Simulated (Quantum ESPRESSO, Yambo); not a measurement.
# WS2 (2H monolayer): Bethe-Salpeter spectra with Yambo, part 2 of 2

Aim: the absorption spectrum of WS2 (2H monolayer) with electron-hole interaction, and what each part of the kernel does.

Quantum ESPRESSO 7.5 and Yambo 5.3.0; PBE and many-body steps on it, plane waves. Known limits of the many-body steps: not at the basis limit; no spin-orbit coupling; bindings not settled in the k mesh.

So far. Step 13 (Empty states on the mesh, 12×12×1 mesh, 29 bands): On this mesh the gap is 1.811 eV. Step 15 (k mesh (12×12×1)): The lowest state lies at 2.255 eV, 0.632 eV under the direct gap.

## (16) Empty states on the mesh, 12×12×1 mesh, 29 bands

This step: Quantum ESPRESSO 7.5; DFT, PBE, plane waves, norm-conserving pseudopotentials.

pw.in

```
&control
  calculation = 'nscf'
  prefix = 'x'
  outdir = 'o'
  pseudo_dir = 'pseudo'
/
&system
  ibrav = 0
  nat = 3
  ntyp = 2
  ecutwfc = 62.0
  nbnd = 29
  force_symmorphic = .true.
/
&electrons
  conv_thr = 1e-9
  electron_maxstep = 80
  diago_full_acc = .true.
  diago_thr_init = 5e-6
/
ATOMIC_SPECIES
  W 183.84 W.upf
  S 32.06 S.upf
CELL_PARAMETERS angstrom
  3.1870569639 0.0000000000 0.0000000000
  -1.5935284820 2.7600722941 0.0000000000
  0.0000000000 0.0000000000 16.0000000000
ATOMIC_POSITIONS crystal
  W 0.3333333333 0.6666666667 0.5000000000
  S 0.6666666667 0.3333333333 0.5982117567
  S 0.6666666667 0.3333333333 0.4017882433
K_POINTS automatic
  12 12 1 0 0 0
```

Started as:

```
> OMP_NUM_THREADS=1 mpirun -n 4 pw.x -nk 4 -in pw.in > pw.out
```

Run time: 9 s. Hardware: 4 MPI ranks of Arm Neoverse V1, shared host; peak memory 0.34 GiB; 36 s of CPU time.

This step gave:

- gap: 1.811 eV
- k of the valence top: 0.3333, 0.3333, 0
- k of the conduction bottom: 0.3333, 0.3333, 0
- least direct gap: 1.811 eV
- k points computed: 19
- lowest point of the top converged band, above the valence top: 12.30 eV

On this mesh the gap is 1.811 eV.

## (17) Conversion and set-up

This step: Yambo 5.3.0; conversion and set-up on PBE, plane waves, norm-conserving pseudopotentials.

Started as:

```
> (cd o/x.save; p2y > p2y.log; mv SAVE ../..); yambo > setup.log
```

## (18) k mesh (12×12×1)

This step: Bethe-Salpeter equation on PBE with a scissors shift, plane waves, norm-conserving pseudopotentials.

bse11.in

```
optics
bss
bse
em1s
dipoles
rim_cut
rim_w
RandQpts= 3000000
RandGvec= 100 RL
CUTGeo= "slab z"
RandGvecW= 9 RL
Chimod= "HARTREE"
BSKmod= "SEX"
BSEmod= "resonant"
BSSmod= "h"
BSENGexx= 30 Ry
BSENGBlk= 4 Ry
% BSEQptR
 1 | 1 |
%
% BSEBands
 11 | 17 |
%
% BEnRange
 0 | 6 | eV
%
% BDmRange
 0.1 | 0.1 | eV
%
BEnSteps= 121
% BLongDir
 1 | 0 | 0 |
%
% BndsRnXs
 1 | 29 |
%
NGsBlkXs= 4 Ry
% LongDrXs
 1 | 1 | 0 |
%
% KfnQP_E
 1.076 | 1.0 | 1.0 |
%
BSHayTrs= -0.02
```

Started as:

```
> OMP_NUM_THREADS=1 mpirun -n 4 yambo -F bse11.in -J bse11 -C bse11 > bse11.log
```

This step gave:

* transitions in the window: 1728
* direct gap of the transition levels: 2.887 eV

The Im polarisability of the sheet has structure finer than the step of the table below, so its rows give means over 0.2 eV, whole bins alone (the curve runs from 0 to 6 eV). Peaks (eV: height): BSE 2.25: 9.19, 3.00: 31.2, 4.35: 22.4, 5.20: 12.7; no electron-hole interaction 2.90: 6.21, 3.50: 15.1, 4.15: 26.4, 5.25: 18.1.

Sheet polarisability (bohr); field along x; broadening 0.1 eV; transition window only. Limits: finite bands, cutoff and mesh; no spin-orbit coupling; exciton not shown settled in the k mesh. Table of Im polarisability of the sheet by photon energy; means over each step:

| photon energy (eV) | BSE | no electron-hole interaction |
| --- | --- | --- |
| 0.2 | 0.150 | 0.0896 |
| 0.4 | 0.171 | 0.0992 |
| 0.6 | 0.199 | 0.111 |
| 0.8 | 0.235 | 0.124 |
| 1.0 | 0.282 | 0.141 |
| 1.2 | 0.348 | 0.161 |
| 1.4 | 0.446 | 0.188 |
| 1.6 | 0.609 | 0.222 |
| 1.8 | 0.936 | 0.268 |
| 2.0 | 1.96 | 0.334 |
| 2.2 | 6.70 | 0.439 |
| 2.4 | 5.09 | 0.638 |
| 2.6 | 5.82 | 1.19 |
| 2.8 | 15.2 | 3.99 |
| 3.0 | 26.9 | 3.91 |
| 3.2 | 21.7 | 3.10 |
| 3.4 | 22.2 | 9.64 |
| 3.6 | 15.7 | 10.9 |
| 3.8 | 14.2 | 15.4 |
| 4.0 | 9.51 | 22.3 |
| 4.2 | 13.3 | 24.2 |
| 4.4 | 20.1 | 16.1 |
| 4.6 | 13.4 | 11.4 |
| 4.8 | 9.43 | 10.1 |
| 5.0 | 9.14 | 11.6 |
| 5.2 | 11.8 | 15.9 |
| 5.4 | 8.45 | 12.8 |
| 5.6 | 5.10 | 10.9 |
| 5.8 | 5.44 | 12.0 |

The window of bands is narrower than in the first exciton run, so this row is not like for like with it.

## (19) The runs together

| run | mesh | transitions | broadening (eV) | direct gap (eV) | lowest state (eV) | binding (eV) | tallest peak (eV) | height |
| --- | --- | --- | --- | --- | --- | --- | --- | --- |
| excitons | 9×9×1 | 3402 | 0.1 | 2.887 | 2.167 | 0.720 | 3.00 | 44.7 |
| levels from G0W0 | 9×9×1 | 1296 | 0.1 | 2.887 | 2.168 | 0.719 | 3.10 | 33.9 |
| triplet (no exchange term) | 9×9×1 | 1296 | 0.1 | 2.887 | 2.141 | 0.746 | - | - |
| beyond Tamm-Dancoff | 9×9×1 | 1296 | 0.1 | 2.887 | 2.166 | 0.721 | 3.00 | 41.3 |
| finite momentum (q 2) | 9×9×1 | 972 | 0.1 | - | 2.533 | - | - | - |
| finite momentum (q 3) | 9×9×1 | 972 | 0.1 | - | 2.579 | - | 5.70 | 0.330 |
| RPA with local fields (no direct term) | 9×9×1 | 3402 | 0.1 | 2.887 | - | - | 4.45 | 28.8 |
| k mesh (12×12×1) | 12×12×1 | 3456 | 0.1 | 2.887 | 2.255 | 0.632 | 3.00 | 32.9 |
| k mesh (12×12×1) | 12×12×1 | 1728 | 0.1 | 2.887 | - | - | 3.00 | 31.2 |

## (20) What came out

- excitons: lowest state 2.167 eV (not settled in the k mesh)
- levels from G0W0: lowest state 2.168 eV (not settled in the k mesh)
- triplet (no exchange term): lowest state 2.141 eV (not settled in the k mesh)
- beyond Tamm-Dancoff: lowest state 2.166 eV (not settled in the k mesh)
- finite momentum (q 2): lowest state 2.533 eV (not settled in the k mesh)
- finite momentum (q 3): lowest state 2.579 eV (not settled in the k mesh)
- RPA with local fields (no direct term): tallest peak 4.5 eV
- k mesh (12×12×1): lowest state 2.255 eV (not settled in the k mesh)
- k mesh (12×12×1): tallest peak 3.0 eV

**Reading.** On the 9×9×1 mesh the lowest exciton lies at 2.167 eV, 0.720 eV below the direct gap. Levels from G0W0, against «excitons (9×9×1)»: the lowest state stays within 0.01 eV (keys changed: BSEBands, KfnQP_E, BEnRange, BEnSteps and the band window). Triplet (no exchange term), against «excitons (9×9×1)»: the lowest state moves by −0.026 eV (keys changed: BSEBands, BSENGexx, BEnRange, BEnSteps and the band window). Triplets are dark. Beyond Tamm-Dancoff, against «excitons (9×9×1)»: the lowest state stays within 0.01 eV (keys changed: BSEBands, BSEmod, BEnRange, BEnSteps and the band window). Finite momentum (q 2), against «excitons (9×9×1)»: the lowest state moves by +0.367 eV (keys changed: BSEBands, BSEQptR, BEnRange, BEnSteps and the band window). Finite momentum (q 3), against «excitons (9×9×1)»: the lowest state moves by +0.412 eV (keys changed: BSEBands, BSEQptR, BEnRange, BEnSteps and the band window). RPA with local fields (no direct term), against «excitons (9×9×1)»: the tallest peak goes from 3.00 eV to 4.45 eV (keys changed: BSKmod, BSSmod and BSHayTrs). k mesh (12×12×1), against «excitons (9×9×1)»: the lowest state moves by +0.088 eV (keys changed: BndsRnXs, NGsBlkXs, BSEBands, BSENGBlk, BEnRange, BEnSteps, the mesh and the band window). k mesh (12×12×1), against «k mesh (12×12×1)»: the tallest peak stays (keys changed: BSEBands, BSSmod, BEnRange, BSHayTrs, BEnSteps and the band window). A rigid shift treats all transitions alike. In the G0W0 table the openings from the upper filled bands to the empty bands at the same k run from +0.86 to +2.02 eV (median +1.49), where the shift is +1.08 eV, so peaks stand off by such differences. Lines within a few meV of each other can be one level split by numerical noise, or distinct levels. Screening is static and electronic alone, and only transitions inside the band window count. The many-body steps are scalar-relativistic: spin-orbit coupling is not in them.

[Paths, hosts, dates, memory and timing lines, banners, echoed tables and standing remarks are left out of the program output.]

[Logs are printed without paths, hosts, clocks, repeated set-up lines and the standing remarks that a program may print on its own settings, such as how far it seeks lower states.]

[Runs of the session that timed out or met a known fault of the program may be left out.]

[Hosts, paths, dates, database ids (printed as entryN), source tags and the programs' standing remarks are cut or masked in the printed files.]
